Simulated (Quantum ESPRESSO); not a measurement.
# CH3 on Mg(0001), ontop start, 2x2 cell: work function, bands and core levels, part 8 of 9

What would XPS and UPS show for CH3 on Mg(0001), ontop start, 2x2 cell?

Quantum ESPRESSO 7.5; DFT, PBE, plane waves, ultrasoft GBRV pseudopotentials, scalar-relativistic.

So far, work function, upper face (eV): step 3 (the clean face: planar potential) 3.76; step 7 (20 atoms, operation self-consistent run) 4.25.

## (10) Another try: self-consistent run

This step: DFT, PBE, plane waves, ultrasoft GBRV pseudopotentials, scalar-relativistic; changed: ecutwfc = 8.0 (Quantum ESPRESSO 7.5).

 It starts from the last accepted geometry of the run before, which hadn't met its force target.

File scf.in:

```
&control
  calculation = 'scf'
  prefix = 'pes'
  outdir = './tmp'
  pseudo_dir = './pp'
  tprnfor = .true.
  tefield = .true.
  dipfield = .true.
/
&system
  ibrav = 0
  nat = 20
  ntyp = 3
  ecutwfc = 8.0
  ecutrho = 32.0
  occupations = 'smearing'
  nbnd = 109
  smearing = 'fd'
  degauss = 0.00367
  edir = 3
  emaxpos = 0.98
  eopreg = 0.04
  eamp = 0.0
/
&electrons
  conv_thr = 1.2e-07
  mixing_beta = 0.3
  electron_maxstep = 60
  mixing_mode = 'local-TF'
/
ATOMIC_SPECIES
H 1.0080 h_pbe_v1.4.uspp.F.UPF
C 12.0110 c_pbe_v1.2.uspp.F.UPF
Mg 24.3050 mg_pbe_v1.4.uspp.F.UPF
CELL_PARAMETERS angstrom
 6.380000140 0.000000000 0.000000000
 3.190000070 5.525239620 0.000000000
 0.000000000 0.000000000 25.195003360
ATOMIC_POSITIONS crystal
H 0.164694000 0.000011450 0.704343590
H 0.839288470 0.162360860 0.704508930
H 0.001791010 0.837608490 0.704512880
C 0.001897150 0.000019380 0.689775910
Mg -0.000101050 0.000006040 0.602975320
Mg 0.500954100 -0.001895690 0.606010250
Mg -0.001956440 0.500964350 0.605999050
Mg 0.500907290 0.500931540 0.605999140
Mg 0.833564510 0.332797240 0.503382550
Mg 0.333316340 0.333331370 0.503072880
Mg 0.833640490 0.833570610 0.503379390
Mg 0.332810620 0.833629590 0.503387020
Mg 0.000000000 0.000000000 0.400674740
Mg 0.500000000 0.000000000 0.400674740
Mg 0.000000000 0.500000000 0.400674740
Mg 0.500000000 0.500000000 0.400674740
Mg 0.833333330 0.333333330 0.297678110
Mg 0.333333330 0.333333330 0.297678110
Mg 0.833333330 0.833333330 0.297678110
Mg 0.333333330 0.833333330 0.297678110
K_POINTS automatic
6 6 1 0 0 0
```

Started as:

```
> OMP_NUM_THREADS=1 mpirun -n 4 pw.x -nk 4 -in scf.in > scf.out
```

Output:

```text
[banner, memory and clock lines left out]
Program PWSCF v.7.5 starts

          URL

     Presently no symmetry can be used with electric field

     G-vector sticks info

     bravais-lattice index     =            0
     lattice parameter (alat)  =      12.0565  a.u.
     unit-cell volume          =    5993.5320 (a.u.)^3
     number of atoms/cell      =           20
     number of atomic types    =            3
     number of electrons       =       167.00
     number of Kohn-Sham states=          109
     kinetic-energy cutoff     =       8.0000  Ry
     charge density cutoff     =      32.0000  Ry
     scf convergence threshold =      1.2E-07
     mixing beta               =       0.3000
     number of iterations used =            8  local-TF  mixing
     Exchange-correlation=  SLA  PW   PBX  PBC
                           (   1   4   3   4   0   0   0)

     celldm(1)=  12.056453  celldm(2)=   0.000000  celldm(3)=   0.000000
     celldm(4)=   0.000000  celldm(5)=   0.000000  celldm(6)=   0.000000

     crystal axes: (cart. coord. in units of alat)
               a(1) = (   1.000000   0.000000   0.000000 )
               a(2) = (   0.500000   0.866025   0.000000 )
               a(3) = (   0.000000   0.000000   3.949060 )

     reciprocal axes: (cart. coord. in units 2 pi/alat)
               b(1) = (  1.000000 -0.577351  0.000000 )
               b(2) = (  0.000000  1.154701  0.000000 )
               b(3) = (  0.000000  0.000000  0.253225 )

     PseudoPot. # 1 for H  read from file:
     ./pp/h_pbe_v1.4.uspp.F.UPF
     Pseudo is Ultrasoft, Zval =  1.0
     Generated by new atomic code, or converted to UPF format
     Using radial grid of  615 points,  2 beta functions with:
                l(1) =   0
                l(2) =   0
     Q(r) pseudized with  8 coefficients,  rinner =    0.700

     PseudoPot. # 2 for C  read from file:
     ./pp/c_pbe_v1.2.uspp.F.UPF
     Pseudo is Ultrasoft + core correction, Zval =  4.0
     Generated by new atomic code, or converted to UPF format
     Using radial grid of  721 points,  4 beta functions with:
                l(1) =   0
                l(2) =   0
                l(3) =   1
                l(4) =   1
     Q(r) pseudized with  8 coefficients,  rinner =    1.100   1.100   1.100

     PseudoPot. # 3 for Mg read from file:
     ./pp/mg_pbe_v1.4.uspp.F.UPF
     Pseudo is Ultrasoft, Zval = 10.0
     Generated by new atomic code, or converted to UPF format
     Using radial grid of  821 points,  7 beta functions with:
                l(1) =   0
                l(2) =   0
                l(3) =   0
                l(4) =   1
                l(5) =   1
                l(6) =   2
                l(7) =   2
     Q(r) pseudized with  8 coefficients,  rinner =    1.200   1.200   1.200
                                                       1.200   1.200

     atomic species   valence    mass     pseudopotential
     H                 1.00     1.00800     H ( 1.00)
     C                 4.00    12.01100     C ( 1.00)
     Mg               10.00    24.30500     Mg( 1.00)

     No symmetry found

   Cartesian axes

     site n.     atom                  positions (alat units)
         1        H      tau(   1) = (   0.1646997   0.0000099   2.7814951  )
         2        H      tau(   2) = (   0.9204689   0.1406086   2.7821480  )
         3        H      tau(   3) = (   0.4205953   0.7253899   2.7821636  )
         4        C      tau(   4) = (   0.0019068   0.0000168   2.7239665  )
         5        Mg     tau(   5) = (  -0.0000980   0.0000052   2.3811857  )
         6        Mg     tau(   6) = (   0.5000063  -0.0016417   2.3931708  )
         7        Mg     tau(   7) = (   0.2485257   0.4338477   2.3931266  )
         8        Mg     tau(   8) = (   0.7513731   0.4338192   2.3931270  )
         9        Mg     tau(   9) = (   0.9999631   0.2882107   1.9878879  )
        10        Mg     tau(  10) = (   0.4999820   0.2886733   1.9866650  )
        11        Mg     tau(  11) = (   1.2504258   0.7218930   1.9878754  )
        12        Mg     tau(  12) = (   0.7496254   0.7219441   1.9879055  )
        13        Mg     tau(  13) = (   0.0000000   0.0000000   1.5822886  )
        14        Mg     tau(  14) = (   0.5000000   0.0000000   1.5822886  )
        15        Mg     tau(  15) = (   0.2500000   0.4330125   1.5822886  )
        16        Mg     tau(  16) = (   0.7500000   0.4330125   1.5822886  )
        17        Mg     tau(  17) = (   1.0000000   0.2886750   1.1755487  )
        18        Mg     tau(  18) = (   0.5000000   0.2886750   1.1755487  )
        19        Mg     tau(  19) = (   1.2500000   0.7216875   1.1755487  )
        20        Mg     tau(  20) = (   0.7500000   0.7216875   1.1755487  )

     number of k points=    20  Fermi-Dirac smearing, width (Ry)=  0.0037
                       cart. coord. in units 2pi/alat
        k(    1) = (   0.0000000   0.0000000   0.0000000), wk =   0.0555556
        k(    2) = (   0.0000000   0.1924502   0.0000000), wk =   0.1111111
        k(    3) = (   0.0000000   0.3849004   0.0000000), wk =   0.1111111
        k(    4) = (   0.0000000  -0.5773505   0.0000000), wk =   0.0555556
        k(    5) = (   0.1666667  -0.0962251   0.0000000), wk =   0.1111111
        k(    6) = (   0.1666667   0.0962251   0.0000000), wk =   0.1111111
        k(    7) = (   0.1666667   0.2886753   0.0000000), wk =   0.1111111
        k(    8) = (   0.1666667  -0.6735756   0.0000000), wk =   0.1111111
        k(    9) = (   0.1666667  -0.4811254   0.0000000), wk =   0.1111111
        k(   10) = (   0.1666667  -0.2886753   0.0000000), wk =   0.1111111
        k(   11) = (   0.3333333  -0.1924502   0.0000000), wk =   0.1111111
        k(   12) = (   0.3333333   0.0000000   0.0000000), wk =   0.1111111
        k(   13) = (   0.3333333   0.1924502   0.0000000), wk =   0.1111111
        k(   14) = (   0.3333333  -0.7698007   0.0000000), wk =   0.1111111
        k(   15) = (   0.3333333  -0.5773505   0.0000000), wk =   0.1111111
        k(   16) = (   0.3333333  -0.3849004   0.0000000), wk =   0.1111111
        k(   17) = (  -0.5000000   0.2886753   0.0000000), wk =   0.0555556
        k(   18) = (  -0.5000000   0.4811254   0.0000000), wk =   0.1111111
        k(   19) = (  -0.5000000   0.6735756   0.0000000), wk =   0.1111111
        k(   20) = (  -0.5000000  -0.2886753   0.0000000), wk =   0.0555556

     Dense  grid:    18241 G-vectors     FFT dimensions: (  24,  24,  90)

     Check: negative core charge=   -0.000027

     Initial potential from superposition of free atoms

[...]
-3.3201  -3.2106  -3.2091  -2.6451  -2.3253  -1.9787  -1.9777  -1.9034
    -1.7980  -1.7971  -1.1603  -0.4004  -0.0478  -0.0362  -0.0353   0.1295
     0.1300   0.6920   1.3525   1.6947   1.7613   1.7654   2.1380   2.1422
     2.5172   2.8081   3.5075   3.5098   3.5386

          k = 0.0000 0.1925 0.0000 (  2313 PWs)   bands (ev):

  -112.3941-111.8779-111.6211-111.3875-111.0168-110.9175-110.7415-110.6658
  -110.6626-110.6371-110.6076-110.4838-110.1758-110.1502-110.0131-109.3828
   -51.7723 -51.6480 -51.5104 -51.3373 -51.1552 -51.1352 -50.9654 -50.6520
   -50.5827 -50.5135 -50.5046 -50.3032 -50.2915 -50.0580 -49.9337 -49.7080
   -49.6605 -49.6250 -49.4417 -49.4195 -49.3638 -49.3467 -49.0774 -48.9291
   -48.7723 -48.6472 -48.6454 -48.5297 -48.4047 -48.3470 -48.2723 -48.2213
   -48.1217 -48.0675 -47.9800 -47.8271 -47.6501 -47.3126 -47.3087 -47.1597
[...]
2.7249   2.8523   2.8538   3.1445   3.4530

          k = 0.0000 0.3849 0.0000 (  2282 PWs)   bands (ev):

  -112.2854-112.1572-111.8549-111.1435-111.0156-110.8892-110.8888-110.1441
  -110.0965-109.6949-109.6749-109.5755-109.5587-109.3476-109.0598-107.8810
[...]
2.3335   2.6337   3.0735   3.1909   3.2076

          k = 0.0000-0.5774 0.0000 (  2264 PWs)   bands (ev):

  -111.8941-111.8283-111.1294-111.0948-110.7148-110.7146-110.3203-110.2160
  -110.0266-110.0045-109.0557-109.0483-109.0338-108.9241-108.7897-108.6898
[...]
2.1987   2.3875   2.9536   3.0070   3.1072

          k = 0.1667-0.0962 0.0000 (  2313 PWs)   bands (ev):

  -112.3942-111.8778-111.6212-111.3872-111.0172-110.9176-110.7416-110.6660
  -110.6627-110.6371-110.6075-110.4841-110.1759-110.1499-110.0125-109.3828
[...]
2.7259   2.8525   2.8532   3.1448   3.4531

          k = 0.1667 0.0962 0.0000 (  2313 PWs)   bands (ev):

  -112.3941-111.8780-111.6211-111.3873-111.0172-110.9173-110.7413-110.6658
  -110.6626-110.6370-110.6078-110.4835-110.1759-110.1503-110.0135-109.3828
[...]
2.7252   2.8527   2.8537   3.1440   3.4526

          k = 0.1667 0.2887 0.0000 (  2303 PWs)   bands (ev):

  -112.0882-111.9619-111.3934-111.3653-111.1121-110.8441-110.8218-110.6151
  -110.5929-110.3840-110.2700-110.2056-110.0430-109.7366-109.5076-109.4396
[...]
2.5231   2.8038   2.9247   3.0346   3.1924

          k = 0.1667-0.6736 0.0000 (  2284 PWs)   bands (ev):

  -111.9803-111.7153-111.4129-111.0703-110.9647-110.8722-110.8094-110.5557
  -110.2310-110.1805-109.9560-109.8145-109.6376-109.3984-109.1818-108.8341
[...]
2.4074   2.7083   2.9895   3.0213   3.1428

          k = 0.1667-0.4811 0.0000 (  2284 PWs)   bands (ev):

[...]
2.4087   2.7059   2.9903   3.0206   3.1442

          k = 0.1667-0.2887 0.0000 (  2303 PWs)   bands (ev):

[...]
2.5245   2.8051   2.9253   3.0341   3.1918

          k = 0.3333-0.1925 0.0000 (  2282 PWs)   bands (ev):

[...]
2.3331   2.6343   3.0735   3.1904   3.2080

          k = 0.3333 0.0000 0.0000 (  2303 PWs)   bands (ev):

[...]
2.5239   2.8039   2.9245   3.0344   3.1920

          k = 0.3333 0.1925 0.0000 (  2282 PWs)   bands (ev):

[...]
2.3337   2.6329   3.0734   3.1906   3.2077

          k = 0.3333-0.7698 0.0000 (  2284 PWs)   bands (ev):

[...]
2.4081   2.7052   2.9902   3.0203   3.1442

          k = 0.3333-0.5774 0.0000 (  2274 PWs)   bands (ev):

[...]
2.6054   2.6281   2.7720   2.8466   2.8599

          k = 0.3333-0.3849 0.0000 (  2284 PWs)   bands (ev):

[...]
2.4076   2.7084   2.9897   3.0219   3.1428

          k =-0.5000 0.2887 0.0000 (  2264 PWs)   bands (ev):

  -111.8950-111.8282-111.1308-111.0943-110.7146-110.7143-110.3204-110.2147
  -110.0270-110.0050-109.0558-109.0484-109.0336-108.9233-108.7900-108.6893
[...]
2.1986   2.3879   2.9548   3.0077   3.1064

          k =-0.5000 0.4811 0.0000 (  2284 PWs)   bands (ev):

  -111.9807-111.7155-111.4131-111.0706-110.9645-110.8717-110.8101-110.5555
  -110.2312-110.1805-109.9561-109.8144-109.6370-109.3983-109.1819-108.8334
[...]
2.4088   2.7064   2.9903   3.0203   3.1442

          k =-0.5000 0.6736 0.0000 (  2284 PWs)   bands (ev):

  -111.9800-111.7154-111.4126-111.0700-110.9648-110.8720-110.8098-110.5556
  -110.2308-110.1805-109.9564-109.8142-109.6382-109.3984-109.1819-108.8343
[...]
2.4070   2.7071   2.9893   3.0213   3.1429

          k =-0.5000-0.2887 0.0000 (  2264 PWs)   bands (ev):

  -111.8938-111.8279-111.1281-111.0952-110.7151-110.7147-110.3206-110.2167
  -110.0265-110.0039-109.0559-109.0484-109.0339-108.9240-108.7900-108.6900
[...]
-47.4302 -47.3688 -47.3163 -47.2402 -47.1571 -46.9321 -46.8189 -46.8098
   -46.2043 -46.0230 -45.8522 -45.7645 -45.6461 -45.4960 -45.4564 -45.4427
   -45.2418 -45.0655 -44.9801 -44.7775 -44.3330 -44.3325 -44.2114 -44.0317
   -14.8207  -8.2754  -8.2656  -7.4120  -7.3694  -6.4084  -6.3103  -5.8746
    -5.6025  -5.4542  -5.4180  -4.6158  -4.4839  -3.9252  -3.7623  -3.1717
    -2.9400  -2.0895  -1.3412  -1.3058  -1.0144  -0.6991  -0.5679  -0.4341
    -0.4067  -0.3146   0.4746   0.4803   0.5347   0.5513   0.5687   0.7302
     0.7868   1.2453   1.7548   1.8536   2.0066   2.0159   2.0616   2.1165
     2.1987   2.3881   2.9524   3.0069   3.1078

     the Fermi energy is    -1.9532 ev

!    total energy              =   -1654.70705290 Ry
     estimated scf accuracy    <       0.00000002 Ry
     smearing contrib. (-TS)   =      -0.00631167 Ry
     internal energy E=F+TS    =   -1654.70074123 Ry

     The total energy is F=E-TS. E is the sum of the following terms:
     one-electron contribution =   -8180.43907673 Ry
     hartree contribution      =    3906.18813400 Ry
     xc contribution           =    -190.52309853 Ry
     ewald contribution        =    2810.07264248 Ry
     electric field correction =       0.00065753 Ry

     convergence has been achieved in  51 iterations

     negative rho (up, down):  3.021E+00 0.000E+00

     Forces acting on atoms (cartesian axes, Ry/au):

     atom    1 type  1   force =     0.05792874   -0.00005856    0.02850108
     atom    2 type  1   force =    -0.02955666    0.05172975    0.02879820
     atom    3 type  1   force =    -0.03003218   -0.05170200    0.02888313
     atom    4 type  2   force =     0.00038905    0.00008449    0.01180210
     atom    5 type  3   force =     0.00032269   -0.00006422    0.06198608
     atom    6 type  3   force =    -0.00257680    0.01062114   -0.02447100
     atom    7 type  3   force =     0.01124533   -0.00297169   -0.02470371
     atom    8 type  3   force =    -0.00693776   -0.00764360   -0.02441114
     atom    9 type  3   force =     0.00039360    0.01773204   -0.01615153
     atom   10 type  3   force =    -0.00001762    0.00002018    0.01209956
     atom   11 type  3   force =    -0.01531580   -0.00876098   -0.01621548
     atom   12 type  3   force =     0.01476024   -0.00901618   -0.01611645
     atom   13 type  3   force =    -0.00010958   -0.00007247    0.01960096
     atom   14 type  3   force =     0.00068901   -0.00169376    0.03241780
     atom   15 type  3   force =    -0.00190157    0.00028257    0.03234698
     atom   16 type  3   force =     0.00101928    0.00150223    0.03245071
     atom   17 type  3   force =    -0.00105432    0.00210286   -0.04134889
     atom   18 type  3   force =    -0.00001089   -0.00013095   -0.04267229
     atom   19 type  3   force =    -0.00140177   -0.00181095   -0.04149585
     atom   20 type  3   force =     0.00216702   -0.00014988   -0.04130025

     Total force =     0.177420     Total SCF correction =     0.000448

     XML data file, charge density, pseudopotentials, collected wavefunctions

                                        0.00s GPU  (    1097 calls)
[key lines of the parts left out:]
Dipole field         -0.0012 Ry au,
```

Run time: 3.3 min. Hardware: 4 MPI ranks of Arm Neoverse V1, shared host; 13 min of CPU time.

Residual by cycle:

cycle, log10 residual and a bar from the least value:
```
        1        3.7 ##############################
        6        2.3 ##########################
       10        0.4 ####################
       15        0.1 ###################
       19       -0.4 ##################
       24       -0.6 #################
       28       -0.7 #################
       33       -0.8 #################
       37       -1.0 ################
       42       -2.6 ###########
       46       -4.2 #######
       51       -6.6
```

The cycle converged. A setting was moved off its sound value on purpose, so this run is a test.

The fault put into the input: a cutoff far too low (ecutwfc = 8.0).

## (11) Another try: planar potential

pp.x writes the bare plus Hartree potential and average.x takes its planar mean, whose flat part in the vacuum is the vacuum level.

File pp.in:

```
&inputpp
  prefix = 'pes'
  outdir = './tmp'
  filplot = 'v.dat'
  plot_num = 11
/
```

File average.in:

```
1
v.dat
1.0
400
3
3.779
```

Started as:

```
> OMP_NUM_THREADS=1 pp.x -in pp.in > pp.out
> OMP_NUM_THREADS=1 average.x < average.in > average.out
```

Output:

```text
[banner, memory and clock lines left out]
Program POST-PROC v.7.5 starts

          URL

     ./tmp/pes.save/

     IMPORTANT: XC functional enforced from input :
     Exchange-correlation= PBE
                           (   1   4   3   4   0   0   0)
     Any further DFT definition will be discarded
     Please, verify this is what you really want

     G-vector sticks info

     Check: negative core charge=   -0.000027

     negative rho (up, down):  3.021E+00 0.000E+00

     Adding external electric field

     Computed dipole along edir(3) :
        Dipole               -0.5600 Ry au,         -1.4234 Debye
        Dipole field         -0.0012 Ry au,

        Potential amp.        0.1073 Ry
        Total length         45.7072 bohr

     Calling punch_plot, plot_num =  11

     Adding external electric field

     Computed dipole along edir(3) :
        Dipole               -0.5600 Ry au,         -1.4234 Debye
        Dipole field         -0.0012 Ry au,

        Potential amp.        0.1073 Ry
        Total length         45.7072 bohr

     Writing data to file  v.dat
     Message from routine chdens:
     namelist plot not found or invalid, exiting
```

The job ended after 1.3 s (1 MPI rank).

The run finished. A setting was moved off its sound value on purpose, so it serves as a test and not as the result.

The fault put into the input: a cutoff far too low (ecutwfc = 8.0).

[end of part 8 of 9]

[Logs are printed without paths, hosts, clocks, repeated set-up lines and the standing remarks that a program may print on its own settings, such as how far it seeks lower states.]

[Hosts, paths, dates, database ids (printed as entryN), source tags and the programs' standing remarks are cut or masked in the printed files.]

[Maps of the electrostatic potential energy from the unnamed code leave out the sawtooth potential of an applied field or a dipole correction, so their vacuum need not be flat; work functions include it.]
